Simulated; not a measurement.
## 2H-WSeTe monolayer in a perpendicular field

What dipole does a perpendicular field induce in the 2H-WSeTe monolayer, and does the gap follow? A positive field points along +c.

Program: an electronic-structure code. Level of theory: plane-wave DFT, PBE-D3(BJ), built-in PAW. Results are calculated unless marked as measured.

Report form: the programs' logs are mostly left out.

### 1. The structure

The cell holds 3 atoms: 1 Te, 1 W and 1 Se. Its edges and angles: a = 3.435 Å, b = 3.435 Å, c = 38.758 Å, α = 90.0°, β = 90.0°, γ = 120.0°. Vacuum lies along c.

### 2. Relaxing the slab

The starting cell is a guess, so the in-plane lattice and the atoms are relaxed first, with the slab cut off from its images along the normal.

File input.yaml:

```yaml
crystal:
  lattice:
    - [3.435, 0.0, 0.0]
    - [-1.7175, 2.974797262, 0.0]
    - [0.0, 0.0, 38.7575467564]
  atoms:
    - { symbol: Te, position: [0.3333333333, 0.6666666667, 0.4502348951] }
    - { symbol: W, position: [0.0, 0.0, 0.5033325073] }
    - { symbol: Se, position: [0.3333333333, 0.6666666667, 0.5497651049] }
  periodic: [true, true, false]
kpoints:
  mp_grid: { grid: [12, 12, 1] }
hamiltonian:
  xc: pbe
  dispersion: d3bj
scf:
  occupations: { method: fermi_dirac, width: 0.05 }
  convergence: { dr2_threshold: 1.0e-09 }
relax:
  f_tol: 0.004
  max_steps: 90
  cell: {}
output:
  write_potential: true
  write_density: true
  volumetric_format: npy
```

Launch:

```
$ dft run input.yaml --threads 2 --pin off --max-ram 3072MiB --backend cpu --events-out ev --progress --plain --runs-dir out
```

Elapsed: 51 s, on 2 threads of Arm Neoverse V2, shared host; peak memory 0.65 GiB.

The steps of the relaxation:

```tsv
step	energy less that of the first step (eV)	largest force component (eV/Å)	volume (Å³)
1	0.0000	2.3524	396.04
2	-0.4660	0.3713	391.81
3	-0.4738	0.0704	387.03
4	-0.4740	0.0035	387.02
5*	-0.4737	0.0035	387.02
```

Relaxation steps marked * repeat the geometry before them on a plane-wave basis chosen anew for their cell, so energy and pressure can jump there.

Forces are held to the 6 operations that the run works with; a distortion that breaks them can't arise in this run.

```tsv
cell as run	before	after	change
a (Å)	3.435	3.396	-1.1 %
b (Å)	3.435	3.396	-1.1 %
```

The atoms that moved most (Å, along periodic axes as changes of fractional coordinates times the final cell, across vacuum about the mean position):

```tsv
atom	dx	dy	dz	length
Te1	0.000	0.000	0.174	0.174
Se3	0.000	0.000	-0.171	0.171
```

The relaxed structure:

```xyz
3
Lattice="3.3956 0.0000 0.0000 -1.6978 2.9407 0.0000 0.0000 0.0000 38.7575" Properties=species:S:1:pos:R:3
Te    0.0000    1.9605   17.6237
W     0.0000    0.0000   19.5050
Se    0.0000    1.9605   21.1368
```

The lattice constant a goes from 3.435 to 3.396 Å.

### 3. Atoms held, field 0

A sawtooth potential applies the field, turning back in the middle of the vacuum. With the dipole correction the typed value is the field outside the slab. The induced dipole is small, so the SCF threshold is tight.

The cell differs from the one that the last finished run ended in (c 38.758 → 21.513 Å).

File input.yaml:

```yaml
crystal:
  lattice:
    - [3.3956332479, 0.0, 0.0]
    - [-1.697816624, 2.9407046547, 0.0]
    - [0.0, 0.0, 21.513048135]
  atoms:
    - { symbol: Te, position: [0.3333333333, 0.6666666667, 0.4183507583] }
    - { symbol: W, position: [0.0, 0.0, 0.505797303] }
    - { symbol: Se, position: [0.3333333333, 0.6666666667, 0.5816492417] }
kpoints:
  mp_grid: { grid: [18, 18, 1] }
  band_path:
    path: [[0, 0, 0], [0.5, 0, 0], [0.33333333, 0.33333333, 0], [0, 0, 0]]
    npoints: 16
hamiltonian:
  xc: pbe
  dispersion: d3bj
scf:
  occupations: { method: fermi_dirac, width: 0.02585 }
  convergence: { dr2_threshold: 1.0e-10 }
efield:
  axis: 3
  dipole_correction: true
  ramp_position: 0.97
  ramp_width: 0.06
  amplitude: 0
output:
  dos: { projected: true, e_range: [-6, 5] }
  write_potential: true
  write_density: true
  volumetric_format: npy
  elf: true
```

Run time: 18 s. Hardware: 2 threads; peak memory 0.57 GiB.

Numbers from this step:

| Quantity | Value |
| --- | --- |
| gap on the k-mesh | 1.464 eV |
| dipole along the normal | -0.03845 e·Å |
| gap along the path | 1.437 eV |
| smallest direct gap along the path | 1.485 eV |
| step between the vacuum levels | 0.6967 eV |
| ionisation energy, upper face | 5.249 eV |
| electron affinity, upper face | 3.812 eV |
| ionisation energy, lower face | 4.552 eV |
| gap, the smaller of path and mesh | 1.437 eV |

Running mean over a fixed 2.5 Å (it still follows the layers) of the planar mean; the ramp of the sawtooth is left out. The electron's electrostatic potential energy less the Fermi level by z:

```tsv
z (Å)	electron's electrostatic potential energy less the Fermi level (eV)
3.0	3.85
3.5	3.85
4.0	3.85
4.5	3.84
5.0	3.84
5.5	3.83
6.0	3.77
6.5	3.53
7.0	2.57
7.5	1.03
8.0	-0.00457
8.5	-1.69
9.0	-3.48
9.5	-5.82
10.0	-7.91
10.5	-9.39
11.0	-9.61
11.5	-9.37
12.0	-7.62
12.5	-4.36
13.0	-1.73
13.5	0.301
14.0	2.16
14.5	3.73
15.0	4.36
15.5	4.50
16.0	4.53
16.5	4.54
17.0	4.54
17.5	4.54
18.0	4.54
18.5	4.54
```

The density of states has structure finer than the step of the table below, so its rows give means over 0.25 eV, whole bins alone (the curve runs from -6 to 2.71 eV). Peaks (eV: height): -5.640: 6.13, -4.950: 5.72, -4.460: 11.4, -2.720: 6.72, -1.200: 8.72, 1.580: 7.59, 1.750: 7.20.

Table of density of states by energy, zero at the Fermi level of the run, which the smearing sets inside the gap; means over each step:

```tsv
energy (eV)	density of states (states/eV a cell)
-5.75	2.32
-5.50	3.08
-5.25	0.934
-5.00	1.80
-4.75	1.94
-4.50	4.63
-4.25	0.802
-4.00	2.41
-3.75	2.81
-3.50	2.85
-3.25	2.18
-3.00	1.75
-2.75	4.19
-2.50	3.05
-2.25	2.71
-2.00	2.35
-1.75	2.49
-1.50	0.973
-1.25	4.15
-1.00	2.76
-0.75	0.413
-0.50	0
-0.25	0
0.00	0
0.25	0
0.50	0
0.75	0.840
1.00	3.42
1.25	2.11
1.50	3.46
1.75	5.49
2.00	2.91
2.25	3.06
2.50	1.61
```

Projected DOS per atom over height of the atomic layer and energy from the Fermi level. Layers: Te W Se from below.

Ten even steps from '_' (0.00 states/eV) to '@' (3.42 states/eV), each cell a mean:
```
__--..
..==::
::@@::
..==__
..++__
______
______
______
______
..**::
__::__
::--..
::..::
==----
..::..
..--::
::::--
......
::--==
......
....::
::::::
```
Columns: height of the atomic layer (Å) from 9 to 12.5 (not evenly spaced); rows upwards: energy from the Fermi level (eV) from -5.96 to 2.68.

Electronic bands along the path, in eV, zero at the Fermi level of the run, which the smearing sets inside the gap:

```tsv
point	band 20	band 21	band 22	band 23	band 24	band 25	band 26	band 27
Γ	-2.85	-1.48	-1.48	-0.99	2.22	2.22	3.03	3.03
halfway	-2.84	-2.36	-1.74	-1.50	1.02	1.74	2.04	3.25
M	-3.41	-2.72	-1.62	-1.21	1.51	1.62	2.58	3.43
halfway	-3.79	-3.22	-2.69	-0.96	1.25	1.95	2.36	3.11
K	-4.12	-3.99	-2.79	-0.71	0.78	1.68	2.58	4.03
halfway	-3.63	-2.46	-2.02	-1.19	0.77	1.58	1.83	3.29
Γ	-2.85	-1.48	-1.48	-0.99	2.22	2.22	3.03	3.03
```

Electrostatic potential energy in the ca plane at fractional y = 0.667, with atoms of Te and Se within 0.2 Å of it. With pseudopotentials it is smooth inside the atoms' cores, unlike the true potential.

Ten even steps from '0' (-17 eV) to '9' (6 eV), each cell a mean:
```
99999999999999999887777422478889999999999999
99999999999999999888886411468899999999999999
99999999999999999865566544577778999999999999
99999999999999998511125666652126899999999999
99999999999999997238822677610201799999999999
99999999999999986179960688502530699999999999
99999999999999996169941688502420699999999999
99999999999999997304304777630003899999999999
99999999999999998742246655665457999999999999
```
Columns run along c (16.0 Å, from fractional 0.09 to 0.83 of the cell; values clipped at the 3rd and 97th percentile), rows up along a (3.4 Å). Atoms in or near the plane, at fractional coordinates: Te at (0.42, 0.33), Se at (0.58, 0.33).

Valence density in the ca plane at fractional y = 0.667, with atoms of Te and Se within 0.2 Å of it. It is the smooth field of the valence electrons, not physical close to the nuclei.

Ten steps, logarithmic in the rise over the least value, from '0' (0 e/Å³) to '9' (25 e/Å³), each cell a mean:
```
00000000000000111112221111000000000000000000
00000000000000111112221110000000000000000000
00000000000001111112211111100000000000000000
00000000000012333211112233210000000000000000
00000000000124675311112477421000000000000000
00000000000125887321113699621000000000000000
00000000000125786321112698521000000000000000
00000000000013554211112344310000000000000000
00000000000011222111111222100000000000000000
```
Columns run along c (16.0 Å, from fractional 0.17 to 0.92 of the cell), rows up along a (3.4 Å). Atoms in or near the plane, at fractional coordinates: Te at (0.42, 0.33), Se at (0.58, 0.33).

ELF in the ca plane at fractional y = 0.667, with atoms of Te and Se within 0.2 Å of it. It is the smooth field of the valence electrons, not physical close to the nuclei.

Values, 5 rows by 16 columns, each cell a mean:
```
0.00 0.00 0.00 0.03 0.17 0.34 0.25 0.25 0.24 0.20 0.05 0.00 0.00 0.00 0.00 0.00
0.00 0.00 0.01 0.18 0.49 0.48 0.41 0.22 0.50 0.55 0.29 0.04 0.00 0.00 0.00 0.00
0.00 0.00 0.08 0.58 0.70 0.21 0.44 0.30 0.62 0.72 0.76 0.21 0.01 0.00 0.00 0.00
0.00 0.00 0.11 0.65 0.67 0.09 0.38 0.29 0.53 0.63 0.81 0.26 0.01 0.00 0.00 0.00
0.00 0.00 0.03 0.34 0.66 0.46 0.48 0.25 0.64 0.73 0.52 0.09 0.00 0.00 0.00 0.00
```
Columns run along c (16.0 Å, from fractional 0.17 to 0.92 of the cell), rows up along a (3.4 Å). Atoms in or near the plane, at fractional coordinates: Te at (0.42, 0.33), Se at (0.58, 0.33).

The gap is 1.44 eV, with the valence edge 5.25 eV and the conduction edge 3.81 eV under the upper vacuum level. Spin-orbit coupling, left out in this run, matters for the bands of elements this heavy.

### 4. Atoms held, field 0.1 V/Å

input.yaml: that of step 3 with these lines changed.

```diff
@@ -25,5 +25,4 @@
   ramp_width: 0.06
-  amplitude: 0
+  amplitude: 0.1
 output:
-  dos: { projected: true, e_range: [-6, 5] }
   write_potential: true
@@ -31,2 +30 @@
   volumetric_format: npy
-  elf: true
```

The job ended after 20 s (2 threads; peak memory 0.56 GiB).

The dipole is -0.00550 e·Å, 0.0329 e·Å from its value without field, and the gap 1.435 eV.

### 5. Atoms held, field -0.1 V/Å

input.yaml: that of step 4 with these lines changed.

```diff
@@ -25,3 +25,3 @@
   ramp_width: 0.06
-  amplitude: 0.1
+  amplitude: -0.1
 output:
```

Run time: 21 s. Hardware: 2 threads; peak memory 0.56 GiB; 41 s of CPU time.

The dipole is -0.0714 e·Å, -0.0329 e·Å from its value without field, and the gap 1.439 eV.

### 6. Response, atoms held

This step: plane-wave DFT, PBE-D3(BJ), built-in PAW; response to a field along the normal, atoms held.

The dipoles give the slope, and the difference of two potentials shows where the field is screened.

This step gave:

```yaml
equivalent_conductor_thickness_p_eps_0ae: 5.967 Å
distance_between_the_outer_atoms: 3.513 Å
```

Dipole of the cell against applied field:

```tsv
applied field (V/Å)	dipole of the cell (e·Å)
-0.1000	-0.0714
0.0000	-0.0384
0.1000	-0.00550
```

Local field over the applied field, running mean. From the potentials at -0.1 and 0.1 V/Å; running mean over 2.5 Å. Table of local field over applied field by z:

```tsv
z (Å)	local field over applied field
4.03	0.999
4.33	0.998
4.78	0.994
5.08	0.989
5.53	0.973
5.83	0.953
6.27	0.896
6.57	0.834
6.87	0.751
7.32	0.603
7.62	0.499
8.07	0.344
8.37	0.247
8.81	0.129
9.11	0.0798
9.41	0.0548
9.86	0.0410
10.16	0.0366
10.61	0.0337
10.91	0.0356
11.35	0.0462
11.65	0.0556
12.10	0.0834
12.40	0.125
12.70	0.192
13.15	0.327
13.45	0.430
13.89	0.587
14.19	0.688
14.64	0.822
14.94	0.888
15.24	0.934
15.69	0.971
15.99	0.984
16.43	0.994
16.73	0.997
17.18	0.999
17.48	0.999
```

Electrons, planar mean, per unit field. The induced electron density by z:

z (Å), induced electron density (e/Å³ per V/Å) and a bar from the least value:
```
      4.5    0.00001 ################
      5.0    0.00004 ################
      5.5    0.00012 ################
      6.0    0.00032 #################
      6.5    0.00081 ###################
      7.0    0.00183 ########################
      7.5    0.00320 ##############################
      8.0    0.00293 #############################
      8.5    0.00079 ###################
      9.0    0.00070 ###################
      9.5    0.00037 #################
     10.0   -0.00063 #############
     10.5   -0.00034 ##############
     11.0    0.00032 #################
     11.5    0.00045 ##################
     12.0   -0.00043 ##############
     12.5   -0.00078 ############
     13.0   -0.00155 #########
     13.5   -0.00346 
     14.0   -0.00264 ####
     14.5   -0.00126 ##########
     15.0   -0.00052 #############
     15.5   -0.00020 ###############
     16.0   -0.00007 ###############
     16.5   -0.00003 ###############
     17.0   -0.00001 ################
```

The smaller of the gaps on the path and on the k-mesh, counted as 0 under 0.03 eV. Gap against applied field:

```tsv
applied field (V/Å)	gap (eV)
-0.1000	1.44
0.0000	1.44
0.1000	1.43
```

By hand: between -0.1 and 0.1 V/Å the dipole changes by 0.06586 e·Å, a slope of 0.3293 e·Å²/V. A perfect conductor of thickness t has p = ε₀AEt, so t = 180.95 × 0.3293 / 9.986 = 5.97 Å (e/ε₀ = 180.95 V·Å, A in Å²).

The induced dipole is that of a conductor 5.97 Å thick.

### 7. Results

| Item | Value |
| --- | --- |
| gap without field | 1.44 eV |
| ionisation energy, upper face | 5.25 eV |
| electron affinity, upper face | 3.81 eV |
| step between the vacuum levels | 0.697 eV |
| equivalent conductor thickness, atoms held | 5.97 Å |

In words: The induced dipole equals that of a perfect conductor 5.97 Å thick, while the outer atoms lie 3.51 Å apart; an out-of-plane ε follows only once a thickness t is chosen, by 1 − 1/ε = 5.97 Å / t. The two faces differ: the vacuum level above lies 0.70 eV higher than the one below. The gap stays within 0.01 eV of 1.44 eV over the fields run, up to 0.1 V/Å in size. Semilocal functionals give gaps that are too small, and excitons are not included. Spin-orbit coupling is left out, which matters for the bands of elements this heavy.

[Logs are printed without paths, hosts, clocks, repeated set-up lines and the standing remarks that a program may print on its own settings, such as how far it seeks lower states.]

[Hosts, paths, dates, database ids (printed as entryN), source tags and the programs' standing remarks are cut or masked in the printed files.]

[Maps of the electrostatic potential energy from the program leave out the sawtooth potential of an applied field or a dipole correction, so their vacuum need not be flat; planar profiles and work functions include it.]

[The density of states shown here was stored with 400 of the rows of the run's finer table, so its peaks can read low, often by over a quarter, or be missed, and its means over a window can be off by a tenth or more.]
